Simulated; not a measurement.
## Au/LiH/Au: the effect of an inserted layer

What does a monolayer at the interface do to tunnelling in Au/LiH/Au? Both electrodes are Au fcc(111); the barrier is LiH rock salt(111) (Li and Li faces). In the first transport cell, after relaxation, the nearest pair of electrode and barrier is Au–Li at 2.46 Å, along the normal, at the lower face and Au–Li at 2.46 Å, along the normal, at the upper one. Added layers are forced onto the same net, whatever their own spacing. All share a net of side 2.942 Å, which strains the lower electrode by +0.0 % and the barrier by +3.8 %, against typed lattice constants near PBE's. The first steps treat the bulk electrodes alone.

Program: an electronic-structure code. Level of theory: PBE DFT, plane waves, PAW files, in the first sound run; inputs show where later runs differ. Results are calculated unless marked as measured.

### 1. Starting point

The structure is cubic, space group Fm-3m (No. 225). Conventional cell: a = 4.160 Å, b = 4.160 Å, c = 4.160 Å, α = 90.00°, β = 90.00°, γ = 90.00°. Au has 12 Au at 2.94 Å nearest.

### 2. The strained electrode

The electrode is held to the junction's net and relaxed along the normal; its spacing is used for the ideal lead layers.

Contents of input.yaml:

```yaml
crystal:
  lattice:
    - [2.942, 0.0, 0.0]
    - [-1.471, 2.5478467379, 0.0]
    - [0.0, 0.0, 7.2045841348]
  atoms:
    - { symbol: Au, position: [0.0, 0.0, 0.0] }
    - { symbol: Au, position: [0.3333333333, 0.6666666667, 0.3333333333] }
    - { symbol: Au, position: [0.6666666667, 0.3333333333, 0.6666666667] }
kpoints:
  mp_grid: { grid: [18, 18, 4] }
scf:
  occupations: { method: fermi_dirac, width: 0.1 }
  max_iter: 150
hamiltonian:
  xc: pbe
relax:
  f_tol: 0.01
  max_steps: 40
  cell: { fix: [a, b, angles] }
```

The run is started by

```
$ dft run input.yaml --threads 4 --pin off --max-ram 10240MiB --backend cpu --events-out ev --progress --plain --runs-dir out
```

Numbers of over 12 decimals in the logs are rounded to 6 here.

Log:

```text
Engine: dft, aarch64-unknown-linux-gnu
Pseudopotentials: kind: paw
Pseudopotential: Au, paw, valence charge 19, recommended cutoff 420 eV (normal), Au.paw
Functional definition: PBE
  parameter kappa = 0.804
  parameter beta = 0.066725
  exchange = pbe_x(kappa = kappa, mu = beta*pi^2/3)
  correlation = pbe_c(beta = beta)
Crystal: 3 atoms, lattice volume = 54.004 Å³
Basis set: ecut = 420 eV, 1033 PW (Γ), exchange–correlation on 40×40×100 points (8 copies of the dense FFT grid, shifted against one another)
Bands: 35, of which v1, the nominal top of the filled ones, is band 29 counted from 1 (28 counted from 0)
Symmetry: 36 space group operations
Space group: R-3m (ITA 166), of the structure as read, at distance tolerance 3.8e-5 Å
k-points: 138 of 1296
Non-local potential: Au, projectors of the file, l = 0: 3, l = 1: 2, l = 2: 2, l = 3: 1
PAW form: soft (Blöchl's): semilocal exchange-correlation on the pseudo side does not see the compensation charge
PAW one-centre angular grid: Au, 590 points (default); XC on 64 Gauss nodes
Initial density: superposition of atomic densities (neutral atoms: chi_scale 0, normalization atom), corrected by the library's trained network
Initial wavefunctions: pseudopotential atomic-orbital guess
Functional: x = pbe(κ = 0.804, μ = 0.219515), c = pbe(β = 0.066725)
SCF iter   1: F=—  HF=-39447.993612 eV  |F-HF|=—  |Δ(HF+E_count)|=         —  Δρ=1.45e-3  dr2=1.81e-4  ethr=1.77e-3  ⟨swp⟩=5.6  Hψ=16505  notcnv=0  defer=34
preconditioner: auto → Kerker (q_TF=auto, 2.753 Å⁻¹)  [metal: Δε(μ)=0.048 eV  Ē_g=10.942 eV  σ=0.100 eV  W_gap=0.12  n_scr=24 (ndim 8)  ℏωp=29.0 eV  f_vac=0.000  D(μ)=0.92/eV (n_scr^D=4)]
SCF iter   2: F=—  HF=-39447.995765 eV  |F-HF|=—  |Δ(HF+E_count)|=   2.15e-3  Δρ=8.27e-4  dr2=6.96e-5  ethr=3.18e-7  ⟨swp⟩=3.0  Hψ=11294  notcnv=0  defer=41
SCF iter   3: F=—  HF=-39447.996017 eV  |F-HF|=—  |Δ(HF+E_count)|=   2.52e-4  Δρ=6.64e-5  dr2=1.60e-6  ethr=1.22e-7  ⟨swp⟩=2.0  Hψ=6985  notcnv=0  defer=41
SCF iter   4: F=—  HF=-39447.996017 eV  |F-HF|=—  |Δ(HF+E_count)|=   2.50e-7  Δρ=2.92e-5  dr2=3.46e-7  ethr=2.80e-9  ⟨swp⟩=2.0  Hψ=7007  notcnv=0  defer=41
iter 5 did not close the SCF: its close was put off for the readings that it lacked (scf_convergence_deferred on its scf_iter line)
SCF iter   5: F=-39447.996017 eV  HF=-39447.996017 eV  |F-HF|=5.33e-9  |Δ(HF+E_count)|=   1.21e-7  Δρ=7.01e-6  dr2=2.07e-8  ethr=6.07e-10  ⟨swp⟩=1.0  Hψ=4683  notcnv=0  defer=41
SCF iter   6: F=-39447.996017 eV  HF=-39447.996017 eV  |F-HF|=4.80e-10  |Δ(HF+E_count)|=   6.16e-9  Δρ=1.08e-6  dr2=2.24e-10  ethr=3.63e-11  ⟨swp⟩=2.0  Hψ=13858  notcnv=0
SCF 1 converged in 6 iterations: F = -39447.996017 eV  dr2 = 2.24e-10
  greatest PAW one-centre occupation: 1.000 electrons in one spin orbital (limit 2), on the Au atom at site 2 (counted from 0), in its partial waves of l = 0
relax step   1: F+E_penalty+E_count = -39447.99601729 eV  Δ(F+E_penalty+E_count) = +0.000e0 eV  max|allowed force component| = 2.485e-27 eV/Å  Δτ_max = 0.0000 Å  P = -0.194 GPa  Ω = 54.004 Å³  fix = [a, b, alpha, beta, gamma]  reactions: a -0.085, b -0.085 GPa  (6 SCF iters, dr2 threshold 1.00e-7 eV, accepted)
Crystal: 3 atoms, lattice volume = 53.800 Å³
Basis set: ecut = 420 eV, 1031 PW (Γ), exchange–correlation on 40×40×100 points (8 copies of the dense FFT grid, shifted against one another)
Initial density: handed on by an earlier stage of this run
Initial wavefunctions: those handed on with the density
iter 1 solved again at ethr=2.53e-7 eV; its pass at ethr=3.10e-3 eV (dr2=1.44e-4 eV) is discarded
SCF iter   1: F=—  HF=-39447.996197 eV  |F-HF|=—  |Δ(HF+E_count)|=         —  Δρ=3.74e-4  dr2=5.05e-5  ethr=2.53e-7  ⟨swp⟩=2.6  Hψ=21127  notcnv=0
preconditioner: auto → Kerker (q_TF=auto, 2.755 Å⁻¹)  [metal: Δε(μ)=0.040 eV  Ē_g=10.968 eV  σ=0.100 eV  W_gap=0.10  n_scr=24 (ndim 8)  ℏωp=29.1 eV  f_vac=0.000  D(μ)=0.91/eV (n_scr^D=2)]
SCF iter   2: F=—  HF=-39447.996187 eV  |F-HF|=—  |Δ(HF+E_count)|=   9.47e-6  Δρ=2.06e-4  dr2=1.32e-5  ethr=8.86e-8  ⟨swp⟩=1.9  Hψ=6602  notcnv=0
SCF iter   3: F=—  HF=-39447.996185 eV  |F-HF|=—  |Δ(HF+E_count)|=   2.19e-6  Δρ=3.36e-5  dr2=3.40e-7  ethr=2.32e-8  ⟨swp⟩=2.5  Hψ=6965  notcnv=0
SCF iter   4: F=-39447.996185 eV  HF=-39447.996185 eV  |F-HF|=8.70e-9  |Δ(HF+E_count)|=   1.25e-7  Δρ=7.87e-6  dr2=1.65e-8  ethr=5.26e-10  ⟨swp⟩=3.7  Hψ=14297  notcnv=0
SCF 2 converged in 4 iterations: F = -39447.996185 eV  dr2 = 1.65e-8
relax step   2: F+E_penalty+E_count = -39447.99618514 eV  Δ(F+E_penalty+E_count) = -1.678e-4 eV  max|allowed force component| = 1.055e-26 eV/Å  Δτ_max = 0.0000 Å  P = +0.338 GPa  Ω = 53.800 Å³  energy of the carried Pulay correction = +6.776e-5 eV  fix = [a, b, alpha, beta, gamma]  reactions: a +0.377, b +0.377 GPa  (4 SCF iters, dr2 threshold 3.00e-7 eV, accepted)
Crystal: 3 atoms, lattice volume = 53.879 Å³
iter 1 solved again at ethr=3.67e-8 eV; its pass at ethr=3.10e-3 eV (dr2=2.09e-5 eV) is discarded
SCF iter   1: F=—  HF=-39447.996223 eV  |F-HF|=—  |Δ(HF+E_count)|=         —  Δρ=1.46e-4  dr2=7.58e-6  ethr=3.67e-8  ⟨swp⟩=2.6  Hψ=20689  notcnv=0
preconditioner: auto → Kerker (q_TF=auto, 2.754 Å⁻¹)  [metal: Δε(μ)=0.027 eV  Ē_g=10.958 eV  σ=0.100 eV  W_gap=0.07  n_scr=24 (ndim 8)  ℏωp=29.1 eV  f_vac=0.000  D(μ)=0.91/eV (n_scr^D=2)]
SCF iter   2: F=—  HF=-39447.996222 eV  |F-HF|=—  |Δ(HF+E_count)|=   1.31e-6  Δρ=7.96e-5  dr2=1.94e-6  ethr=1.33e-8  ⟨swp⟩=1.9  Hψ=6652  notcnv=0
SCF iter   3: F=-39447.996222 eV  HF=-39447.996222 eV  |F-HF|=1.21e-8  |Δ(HF+E_count)|=   3.65e-7  Δρ=1.26e-5  dr2=4.41e-8  ethr=2.96e-10  ⟨swp⟩=2.7  Hψ=17526  notcnv=0
SCF 3 converged in 3 iterations: F = -39447.996222 eV  dr2 = 4.41e-8
relax step   3: F+E_penalty+E_count = -39447.99622168 eV  Δ(F+E_penalty+E_count) = -3.654e-5 eV  max|allowed force component| = 1.416e-26 eV/Å  Δτ_max = 0.0000 Å  P = +0.130 GPa  Ω = 53.879 Å³  energy of the carried Pulay correction = +4.155e-5 eV  fix = [a, b, alpha, beta, gamma]  reactions: a +0.197, b +0.197 GPa  (3 SCF iters, dr2 threshold 1.69e-7 eV, accepted)
Initial wavefunctions: pseudopotential atomic-orbital guess (no wavefunctions were taken with the density)
iter 1 solved again at ethr=8.71e-10 eV; its pass at ethr=3.10e-3 eV (dr2=4.97e-7 eV) is discarded
SCF iter   1: F=—  HF=-39447.996180 eV  |F-HF|=—  |Δ(HF+E_count)|=         —  Δρ=1.46e-5  dr2=4.49e-8  ethr=8.71e-10  ⟨swp⟩=4.1  Hψ=33170  notcnv=0
preconditioner: auto → Kerker (q_TF=auto, 2.754 Å⁻¹)  [metal: Δε(μ)=0.028 eV  Ē_g=10.957 eV  σ=0.100 eV  W_gap=0.07  n_scr=24 (ndim 8)  ℏωp=29.1 eV  f_vac=0.000  D(μ)=0.91/eV (n_scr^D=2)]
SCF iter   2: F=—  HF=-39447.996180 eV  |F-HF|=—  |Δ(HF+E_count)|=   5.09e-7  Δρ=9.11e-6  dr2=1.74e-8  ethr=7.88e-11  ⟨swp⟩=1.0  Hψ=4830  notcnv=0
SCF iter   3: F=—  HF=-39447.996180 eV  |F-HF|=—  |Δ(HF+E_count)|=   1.10e-8  Δρ=8.58e-7  dr2=3.20e-10  ethr=3.05e-11  ⟨swp⟩=2.5  Hψ=8609  notcnv=0
SCF iter   4: F=—  HF=-39447.996180 eV  |F-HF|=—  |Δ(HF+E_count)|=  1.46e-10  Δρ=3.82e-7  dr2=5.29e-11  ethr=1.00e-12  ⟨swp⟩=5.0  Hψ=19595  notcnv=0
SCF iter   5: F=-39447.996180 eV  HF=-39447.996180 eV  |F-HF|=7.28e-12  |Δ(HF+E_count)|=  2.91e-11  Δρ=6.62e-8  dr2=2.05e-12  ethr=1.00e-12  ⟨swp⟩=5.0  Hψ=19502  notcnv=0
SCF 4 converged in 5 iterations: F = -39447.996180 eV  dr2 = 2.05e-12
relax step   4: F+E_penalty+E_count = -39447.99617970 eV  Δ(F+E_penalty+E_count) = +4.199e-5 eV  max|allowed force component| = 3.736e-27 eV/Å  Δτ_max = 0.0000 Å  P = +0.131 GPa  Ω = 53.879 Å³  fix = [a, b, alpha, beta, gamma]  reactions: a +0.197, b +0.197 GPa  stress off target by 2.75e-3 GPa on what of the cell is left free  SCF on the basis re-selected at this cell (its energy is not comparable with the rows above)  (5 SCF iters)
basis re-selected at this cell: Δ(F+E_penalty+E_count) = +4.199e-5 eV, ΔP = +0.000 GPa vs the last step (what re-selecting the basis moved, of the pressure what is left beyond the Pulay correction that the steps carried, after the strain that the cell walked since its last selection, with what the two solves' SCF thresholds leave and, on support functions, any second-order correction that the steps lacked; it is no m [...]
SCF converged after 5 iterations
Free energy (F): -39447.996180 eV
Harris-Foulkes:  -39447.996180 eV  (|F-HF|=7.28e-12)
Internal energy: -39447.966508 eV  (E = F + TS)
E sigma→0 (E₀):  -39447.981344 eV
Entropy (-TS):   -0.029672 eV (-9.891 meV/atom)
Fermi energy:    19.230286 eV
--- Per-component energies (eV) ---
  E_band       = -688.219811
  E_kinetic    = 1812.360778
  E_local      = -5346.113218  (includes V_loc(G=0)·N_el)
  E_nonlocal   = 223.129565
  E_hartree    = 2265.749701
  E_xc         = -683.000000
  E_vxc        = -824.297410  (∫ρ·V_xc dr)
  E_paw        = -29120.256112  (= ΣΔE_a)
  E_vpaw       = -1084.803135  (= ΣTr[D̂ρ^β])
  E_aug_tail   = 0.004160  (compensation charges beyond the density's cutoff)
  E_ewald      = -8599.841382
  E_smearing   = -0.029672  (= −TS)
  E_closure    = -0.000000  (closes the sum)
  Σ components = -39447.996180   (vs F -39447.996180, Δ=0.00e0)
--- Forces (eV/Å), atoms counted from 1 ---
  atom   1  Au     0.00000000    -0.00000000     0.00000000
  atom   2  Au     0.00000000     0.00000000     0.00000000
  atom   3  Au     0.00000000     0.00000000    -0.00000000
  max |Σ_I F_I| component: 5.60e-27 eV/Å
--- Stress (GPa, compression-positive) ---
        0.197279      -0.000000       0.000000
        0.000000       0.197279       0.000000
        0.000000       0.000000      -0.002751
  P = ⅓ Tr σ = 0.1306 GPa (1.306 kbar)
--- Relaxed structure (3 steps of the walk, 3 accepted, 1 SCFs on fresh bases) ---
  F+E_penalty+E_count = -39447.99617970 eV   max|allowed force component| = 3.736e-27 eV/Å   (the final SCF, on the basis selected at the relaxed cell)
  cell:  # Å, volume = 53.8789 Å³
    - [2.942000, 0, 0]
    - [-1.471000, 2.547847, 0]
    - [0, 0, 7.187906]
  atoms:
    - { symbol: Au, position: [0, 0, 0] }
    - { symbol: Au, position: [0.333333, 0.666667, 0.333333] }
    - { symbol: Au, position: [0.666667, 0.333333, 0.666667] }
```

The job ended after 6.9 s (4 threads of Arm Neoverse V2, shared host; peak memory 0.52 GiB; 27 s of CPU time).

Step by step:

```tsv
step	energy less that of the first step (eV)	largest force component (eV/Å)	pressure (GPa)	volume (Å³)
1	0.0000	0.0000	-0.19	54.00
2	-0.0002	0.0000	0.34	53.80
3	-0.0002	0.0000	0.13	53.88
4*	-0.0002	0.0000	0.13	53.88
```

Relaxation steps marked * repeat the geometry before them on a plane-wave basis chosen anew for their cell, so energy and pressure can jump there.

Forces are held to the 36 operations that the run works with; a distortion that breaks them can't arise in this run.

```tsv
cell as run	before	after	change
a (Å)	2.942	2.942	-0.0 %
b (Å)	2.942	2.942	-0.0 %
c (Å)	7.205	7.188	-0.2 %
volume (Å³/atom)	18.00	17.96	-0.2 %
```

Final coordinates:

```xyz
3
Lattice="2.9420 0.0000 0.0000 -1.4710 2.5478 0.0000 0.0000 0.0000 7.1879" Properties=species:S:1:pos:R:3 pbc="T T T"
Au    0.0000    0.0000    0.0000
Au    0.0000    1.6986    2.3960
Au    1.4710    0.8493    4.7919
```

Numbers from this step:

```
free energy  : -39447.9962 eV
Fermi energy : 19.23 eV
pressure     : 0.1306 GPa
```

[end of part 1 of 6]

[Logs are printed without paths, hosts, clocks, repeated set-up lines and the standing remarks that a program may print on its own settings, such as how far it seeks lower states.]

[Hosts, paths, dates, database ids (printed as entryN), source tags and the programs' standing remarks are cut or masked in the printed files.]
